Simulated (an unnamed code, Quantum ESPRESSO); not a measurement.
# GeCl2 (invented, fluorite type): band edges in two programs

Wanted: the same band-edge quantities of GeCl2 (invented, fluorite type) from two programs at one cell.

Calculated with Quantum ESPRESSO 7.5 and the unnamed code; DFT LDA, scalar-relativistic, plane waves, PseudoDojo norm-conserving pseudopotentials.

**1. The structure**

It takes space group Fm-3m (No. 225, cubic). The conventional cell has a = 6.395 Å, b = 6.395 Å, c = 6.395 Å, α = 90.00°, β = 90.00°, γ = 90.00°. Nearest to Ge lie 8 Cl at 2.77 Å. Cl has 4 Ge at 2.77 Å nearest. Farther neighbours and most contacts between anions are not listed.

**2. Ground state, Quantum ESPRESSO**

The self-consistent density of the unstrained cell, on which its band runs build.

Contents of scf.in:

```
&control
   calculation = 'scf'
   prefix = 'x'
   outdir = './tmp'
   pseudo_dir = './pseudo'
   tprnfor = .true.
   tstress = .true.
/
&system
   ibrav = 0
   nat = 3
   ntyp = 2
   ecutwfc = 78.0
   occupations = 'fixed'
   nbnd = 16
/
&electrons
   conv_thr = 1.0d-12
   mixing_beta = 0.7
   electron_maxstep = 100
/
ATOMIC_SPECIES
 Ge     72.6300  Ge.upf
 Cl     35.4500  Cl.upf
CELL_PARAMETERS angstrom
     0.000000000    3.197587237    3.197587237
     3.197587237    0.000000000    3.197587237
     3.197587237    3.197587237    0.000000000
ATOMIC_POSITIONS crystal
 Ge     0.000000000   0.000000000   0.000000000
 Cl     0.250000000   0.250000000   0.250000000
 Cl     0.750000000   0.750000000   0.750000000
K_POINTS automatic
 8 8 8 0 0 0
```

Run with:

```
OMP_NUM_THREADS=1 mpirun -n 4 pw.x -nk 4 -in scf.in > scf.out
```

Log:

```text
Program PWSCF v.7.5

     This program is part of the open-source Quantum ESPRESSO suite
     for quantum simulation of materials; please cite
         "P. Giannozzi et al., J. Phys.:Condens. Matter 21 395502 (2009);
         "P. Giannozzi et al., J. Phys.:Condens. Matter 29 465901 (2017);
         "P. Giannozzi et al., J. Chem. Phys. 152 154105 (2020);
     in publications or presentations arising from this work. More details at

     Message from routine setup:
     using ibrav=0 with symmetry is DISCOURAGED, use correct ibrav instead

     G-vector sticks info
     --------------------
     sticks:   dense  smooth     PW     G-vecs:    dense   smooth      PW
     Sum        1561    1561    451                40857    40857    6375

     Using Slab Decomposition

     bravais-lattice index     =            0
     lattice parameter (alat)  =       8.5455  a.u.
     unit-cell volume          =     441.2592 (a.u.)^3
     number of atoms/cell      =            3
     number of atomic types    =            2
     number of electrons       =        28.00
     number of Kohn-Sham states=           16
     kinetic-energy cutoff     =      78.0000  Ry
     charge density cutoff     =     312.0000  Ry
     scf convergence threshold =      1.0E-12
     mixing beta               =       0.7000
     number of iterations used =            8  plain     mixing
     Exchange-correlation= SLA  PW   NOGX NOGC
                           (   1   4   0   0   0   0   0)

     celldm(1)=   8.545476  celldm(2)=   0.000000  celldm(3)=   0.000000
     celldm(4)=   0.000000  celldm(5)=   0.000000  celldm(6)=   0.000000

     crystal axes: (cart. coord. in units of alat)
               a(1) = (   0.000000   0.707107   0.707107 )
               a(2) = (   0.707107   0.000000   0.707107 )
               a(3) = (   0.707107   0.707107   0.000000 )

     reciprocal axes: (cart. coord. in units 2 pi/alat)
               b(1) = ( -0.707107  0.707107  0.707107 )
               b(2) = (  0.707107 -0.707107  0.707107 )
               b(3) = (  0.707107  0.707107 -0.707107 )

     PseudoPot. # 1 for Ge read from file:
     ./pseudo/Ge.upf
     Pseudo is Norm-conserving + core correction, Zval = 14.0
     Using radial grid of 1524 points,  6 beta functions with:
                l(1) =   0
                l(2) =   0
                l(3) =   1
                l(4) =   1
                l(5) =   2
                l(6) =   2

     PseudoPot. # 2 for Cl read from file:
     ./pseudo/Cl.upf
     Pseudo is Norm-conserving + core correction, Zval =  7.0
     Using radial grid of 1016 points,  6 beta functions with:
                l(1) =   0
                l(2) =   0
                l(3) =   1
                l(4) =   1
                l(5) =   2
                l(6) =   2

     atomic species   valence    mass     pseudopotential
     Ge               14.00    72.63000     Ge( 1.00)
     Cl                7.00    35.45000     Cl( 1.00)

     48 Sym. Ops., with inversion, found

   Cartesian axes

     site n.     atom                  positions (alat units)
         1        Ge     tau(   1) = (   0.0000000   0.0000000   0.0000000  )
         2        Cl     tau(   2) = (   0.3535534   0.3535534   0.3535534  )
         3        Cl     tau(   3) = (   1.0606602   1.0606602   1.0606602  )

     number of k points=    29
                       cart. coord. in units 2pi/alat
        k(    1) = (   0.0000000   0.0000000   0.0000000), wk =   0.0039062
        k(    2) = (   0.0883883   0.0883883  -0.0883883), wk =   0.0312500
        k(    3) = (   0.1767767   0.1767767  -0.1767767), wk =   0.0312500
        k(    4) = (   0.2651650   0.2651650  -0.2651650), wk =   0.0312500
        k(    5) = (  -0.3535534  -0.3535534   0.3535534), wk =   0.0156250
        k(    6) = (   0.1767767   0.0000000   0.0000000), wk =   0.0234375
        k(    7) = (   0.2651650   0.0883883  -0.0883883), wk =   0.0937500
        k(    8) = (   0.3535534   0.1767767  -0.1767767), wk =   0.0937500
        k(    9) = (  -0.2651650  -0.4419417   0.4419417), wk =   0.0937500
        k(   10) = (  -0.1767767  -0.3535534   0.3535534), wk =   0.0937500
        k(   11) = (  -0.0883883  -0.2651650   0.2651650), wk =   0.0937500
        k(   12) = (   0.0000000  -0.1767767   0.1767767), wk =   0.0468750
        k(   13) = (   0.3535534   0.0000000   0.0000000), wk =   0.0234375
        k(   14) = (   0.4419417   0.0883883  -0.0883883), wk =   0.0937500
        k(   15) = (  -0.1767767  -0.5303301   0.5303301), wk =   0.0937500
        k(   16) = (  -0.0883883  -0.4419417   0.4419417), wk =   0.0937500
[...]
k(   22) = (   0.3535534   0.1767767   0.0000000), wk =   0.0937500
        k(   23) = (  -0.2651650  -0.4419417   0.6187184), wk =   0.1875000
        k(   24) = (  -0.1767767  -0.3535534   0.5303301), wk =   0.0937500
        k(   25) = (  -0.1767767  -0.5303301   0.7071068), wk =   0.0937500
        k(   26) = (  -0.0883883  -0.4419417   0.6187184), wk =   0.1875000
        k(   27) = (   0.0000000  -0.3535534   0.5303301), wk =   0.0937500
        k(   28) = (  -0.7071068   0.1767767  -0.0000000), wk =   0.0468750
        k(   29) = (  -0.7071068   0.3535534   0.0000000), wk =   0.0234375

     Dense  grid:    40857 G-vectors     FFT dimensions: (  50,  50,  50)

     Initial potential from superposition of free atoms

     starting charge      27.9993, renormalised to      28.0000
     Starting wfcs are   17 randomized atomic wfcs

     per-process dynamical memory:    37.6 Mb

     Self-consistent Calculation

     iteration #  1     ecut=    78.00 Ry     beta= 0.70
     Davidson diagonalization with overlap
     ethr =  1.00E-02,  avg # of iterations =  2.1

     Threshold (ethr) on eigenvalues was too large:
     Diagonalizing with lowered threshold

     Davidson diagonalization with overlap
     ethr =  4.00E-04,  avg # of iterations =  2.3

     total energy              =    -244.17101720 Ry
     estimated scf accuracy    <       0.10231742 Ry

     iteration #  2     ecut=    78.00 Ry     beta= 0.70
     Davidson diagonalization with overlap
     ethr =  3.65E-04,  avg # of iterations =  2.8

     total energy              =    -244.20172812 Ry
     estimated scf accuracy    <       0.05545203 Ry

     iteration #  3     ecut=    78.00 Ry     beta= 0.70
     Davidson diagonalization with overlap
     ethr =  1.98E-04,  avg # of iterations =  2.1

     total energy              =    -244.21318137 Ry
     estimated scf accuracy    <       0.00026928 Ry

     iteration #  4     ecut=    78.00 Ry     beta= 0.70
     Davidson diagonalization with overlap
     ethr =  9.62E-07,  avg # of iterations =  7.4

     total energy              =    -244.21330878 Ry
     estimated scf accuracy    <       0.00008497 Ry

     iteration #  5     ecut=    78.00 Ry     beta= 0.70
     Davidson diagonalization with overlap
     ethr =  3.03E-07,  avg # of iterations =  1.9

     total energy              =    -244.21330660 Ry
     estimated scf accuracy    <       0.00001357 Ry

     iteration #  6     ecut=    78.00 Ry     beta= 0.70
     Davidson diagonalization with overlap
     ethr =  4.85E-08,  avg # of iterations =  3.2

     total energy              =    -244.21331249 Ry
     estimated scf accuracy    <       0.00000358 Ry

     iteration #  7     ecut=    78.00 Ry     beta= 0.70
     Davidson diagonalization with overlap
     ethr =  1.28E-08,  avg # of iterations =  2.0

     total energy              =    -244.21331282 Ry
     estimated scf accuracy    <       0.00000023 Ry

     iteration #  8     ecut=    78.00 Ry     beta= 0.70
     Davidson diagonalization with overlap
     ethr =  8.14E-10,  avg # of iterations =  3.4

     total energy              =    -244.21331291 Ry
     estimated scf accuracy    <          7.8E-10 Ry

     iteration #  9     ecut=    78.00 Ry     beta= 0.70
     Davidson diagonalization with overlap
     ethr =  2.78E-12,  avg # of iterations =  5.7

     total energy              =    -244.21331290 Ry
     estimated scf accuracy    <          3.3E-09 Ry

     iteration # 10     ecut=    78.00 Ry     beta= 0.70
     Davidson diagonalization with overlap
     ethr =  2.78E-12,  avg # of iterations =  3.2

     total energy              =    -244.21331291 Ry
     estimated scf accuracy    <          7.9E-10 Ry

     iteration # 11     ecut=    78.00 Ry     beta= 0.70
     Davidson diagonalization with overlap
     ethr =  2.78E-12,  avg # of iterations =  2.0

     total energy              =    -244.21331291 Ry
     estimated scf accuracy    <          2.8E-11 Ry

     iteration # 12     ecut=    78.00 Ry     beta= 0.70
     Davidson diagonalization with overlap
     ethr =  1.01E-13,  avg # of iterations =  3.5

     End of self-consistent calculation

          k = 0.0000 0.0000 0.0000 (  5065 PWs)   bands (ev):

   -19.0193 -19.0193 -19.0191 -19.0191 -19.0191 -10.1322  -8.0172   0.1398
     1.9802   1.9802   1.9802   3.3888   3.3888   3.3888   7.6384   7.6384

          k = 0.0884 0.0884-0.0884 (  5083 PWs)   bands (ev):

   -19.0194 -19.0193 -19.0193 -19.0189 -19.0189 -10.0474  -8.0842  -0.2700
     1.8667   1.9585   1.9585   3.2961   3.2961   3.9368   7.7688   7.8320

          k = 0.1768 0.1768-0.1768 (  5114 PWs)   bands (ev):

   -19.0200 -19.0195 -19.0195 -19.0183 -19.0183  -9.8046  -8.2839  -1.0580
     1.8700   1.9237   1.9237   3.0632   3.0632   4.6348   8.3587   8.3587

          k = 0.2652 0.2652-0.2652 (  5132 PWs)   bands (ev):

   -19.0206 -19.0196 -19.0196 -19.0178 -19.0178  -9.4403  -8.6053  -1.6760
     1.9196   1.9196   1.9284   2.8125   2.8125   4.9938   9.0034   9.0034

          k =-0.3536-0.3536 0.3536 (  5120 PWs)   bands (ev):

   -19.0208 -19.0197 -19.0197 -19.0175 -19.0175  -9.0476  -8.9804  -1.9008
     1.9311   1.9311   1.9510   2.6992   2.6992   5.1106   9.3260   9.3260

          k = 0.1768 0.0000 0.0000 (  5089 PWs)   bands (ev):

   -19.0197 -19.0194 -19.0192 -19.0188 -19.0188 -10.0208  -8.1005  -0.4029
     1.6729   1.6729   2.3217   3.5674   3.5913   3.5913   7.4456   8.0715

          k = 0.2652 0.0884-0.0884 (  5134 PWs)   bands (ev):

   -19.0201 -19.0195 -19.0192 -19.0185 -19.0183  -9.8361  -8.2395  -1.0666
     1.4719   1.5238   2.5937   3.1576   3.6186   4.3067   7.6581   8.6008

          k = 0.3536 0.1768-0.1768 (  5138 PWs)   bands (ev):

   -19.0205 -19.0196 -19.0193 -19.0182 -19.0177  -9.5220  -8.4977  -1.7351
     1.4158   1.4868   2.5319   3.0836   3.4290   4.7351   8.4564   9.2066

          k =-0.2652-0.4419 0.4419 (  5138 PWs)   bands (ev):

[...]
k =-0.1768-0.3536 0.3536 (  5121 PWs)   bands (ev):

[...]
k =-0.0884-0.2652 0.2652 (  5126 PWs)   bands (ev):

[...]
k = 0.0000-0.1768 0.1768 (  5110 PWs)   bands (ev):

[...]
k = 0.3536 0.0000 0.0000 (  5105 PWs)   bands (ev):

[...]
k = 0.4419 0.0884-0.0884 (  5136 PWs)   bands (ev):

[...]
k =-0.1768-0.5303 0.5303 (  5133 PWs)   bands (ev):

[...]
k =-0.0884-0.4419 0.4419 (  5145 PWs)   bands (ev):

[...]
k = 0.0000-0.3536 0.3536 (  5166 PWs)   bands (ev):

[...]
k = 0.5303-0.0000 0.0000 (  5117 PWs)   bands (ev):

[...]
k =-0.0884-0.6187 0.6187 (  5146 PWs)   bands (ev):

[...]
k = 0.0000-0.5303 0.5303 (  5134 PWs)   bands (ev):

[...]
k =-0.7071 0.0000 0.0000 (  5104 PWs)   bands (ev):

[...]
k = 0.3536 0.1768 0.0000 (  5132 PWs)   bands (ev):

[...]
k =-0.2652-0.4419 0.6187 (  5141 PWs)   bands (ev):

[...]
k =-0.1768-0.3536 0.5303 (  5142 PWs)   bands (ev):

[...]
k =-0.1768-0.5303 0.7071 (  5129 PWs)   bands (ev):

[...]
k =-0.0884-0.4419 0.6187 (  5138 PWs)   bands (ev):

   -19.0208 -19.0196 -19.0189 -19.0186 -19.0171  -9.0437  -8.7816  -2.7305
     0.4518   1.4564   2.7475   4.1921   4.3229   4.4765   9.1403   9.6758

          k = 0.0000-0.3536 0.5303 (  5148 PWs)   bands (ev):

   -19.0200 -19.0197 -19.0192 -19.0188 -19.0173  -9.0427  -8.8188  -2.6119
     0.5522   1.8760   2.1907   3.9341   4.4269   4.4841   9.3098   9.5791

          k =-0.7071 0.1768-0.0000 (  5122 PWs)   bands (ev):

   -19.0218 -19.0197 -19.0187 -19.0177 -19.0169  -9.1261  -8.6471  -2.8684
     0.4173   1.0022   3.5301   3.9014   4.4202   4.7099   8.6043   9.9540

          k =-0.7071 0.3536 0.0000 (  5124 PWs)   bands (ev):

   -19.0198 -19.0198 -19.0195 -19.0189 -19.0169  -8.8988  -8.8988  -2.8410
     0.2642   2.1074   2.1074   4.2224   4.5150   4.6075   9.5686   9.5686

     highest occupied, lowest unoccupied level (ev):     5.1106    7.3698

!    total energy              =    -244.21331291 Ry
     estimated scf accuracy    <          7.7E-14 Ry

     The total energy is the sum of the following terms:
     one-electron contribution =    -104.48980642 Ry
     hartree contribution      =      67.33684738 Ry
     xc contribution           =     -60.67364348 Ry
     ewald contribution        =    -146.38671038 Ry

     convergence has been achieved in  12 iterations

     Forces acting on atoms (cartesian axes, Ry/au):

     atom    1 type  1   force =     0.00000000   -0.00000000    0.00000000
     atom    2 type  2   force =     0.00000000   -0.00000000    0.00000000
     atom    3 type  2   force =    -0.00000000    0.00000000   -0.00000000

     Total force =     0.000000     Total SCF correction =     0.000000

     Computing stress (Cartesian axis) and pressure

          total   stress  (Ry/bohr**3)                   (kbar)     P=        4.49
   0.00003050   0.00000000   0.00000000            4.49        0.00        0.00
   0.00000000   0.00003050   0.00000000            0.00        4.49        0.00
   0.00000000   0.00000000   0.00003050            0.00        0.00        4.49

     Writing all to output data dir ./tmp/x.save/ :
     XML data file, charge density, pseudopotentials, collected wavefunctions

   JOB DONE.
```

Run time: 19 s. Hardware: 4 MPI ranks of Arm Neoverse V1, shared host; peak memory 0.09 GiB.

Numbers from this step:

```yaml
free_energy: -3322.6914 eV
energy_per_atom: -1107.5638 eV
volume_per_atom: 21.80 Å³
pressure: 0.449 GPa
gap_on_the_ground_state_mesh: 2.259 eV
```

At this level the gap is 2.26 eV on the k-mesh of the self-consistent run, which can miss the band edges.

(Continued in part 2 of 4.)

[Launcher and loader lines and one remark on files are left out of these logs.]

[Logs are printed without paths, hosts, clocks, repeated set-up lines and the standing remarks that a program may print on its own settings, such as how far it seeks lower states.]

[Hosts, paths, dates, database ids (printed as entryN), source tags and the programs' standing remarks are cut or masked in the printed files.]
